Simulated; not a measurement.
# Calculated records

## Pd(100) + 4 layers Ag(100) / 4.0 Å vacuum / Pd(100): current against voltage

The cell holds 30 atoms: 26 Pd and 4 Ag. Cell: a = 2.751 Å, b = 2.751 Å, c = 73.541 Å, α = 90.0°, β = 90.0°, γ = 90.0°. It derives from Pd and Ag. Regions: left lead, 17 atoms (13 Pd and 4 Ag); right lead, 13 atoms (13 Pd). Vacuum lies along c.

| Quantity | Value |
| --- | --- |
| method | plane-wave DFT, PBE, PAW files; density and current solved under bias between two reservoirs (Landauer), atoms on ideal sites; PAW set soft_1 (and 1 further level or step) |
| program | unnamed code |
| settings of one run | cutoff 420 eV, 7×7×1 k-mesh, Fermi-Dirac occupations, smearing width 0.1 eV, lead face Pd(100), overlayer Ag(100), overlayer layers 4, gap 4 A, plane to plane, PAW set soft 1 |
| cost | 1 run, 45 min in all on 4 threads of Arm Neoverse V1, shared host (the runs of this entry) |
| notes | The program’s warnings: xc potential rough in thin density. On every other k-point the current differs by up to 3.4 % (at -0.5 V), a sign, though no proof, that the mesh serves. |
| conductance at 0 V | 2.4e14 S/m² |
| current density at -1 V | -2.76e14 A/m² |
| current density at -0.5 V | -1.30e14 A/m² |
| current density at 0.5 V | 1.20e14 A/m² |
| current density at 1 V | 2.36e14 A/m² |
| voltage drop at 1 V | 0.939 V |

The junction passes 2.4e14 A/m² at 1 V and has a conductance of 2.4e14 S/m² at 0 V. With 0.24 G0 per surface cell the junction lies between tunnelling and contact.

[Hosts, paths, dates, database ids (printed as entryN), source tags and the programs' standing remarks are cut or masked in the printed files.]
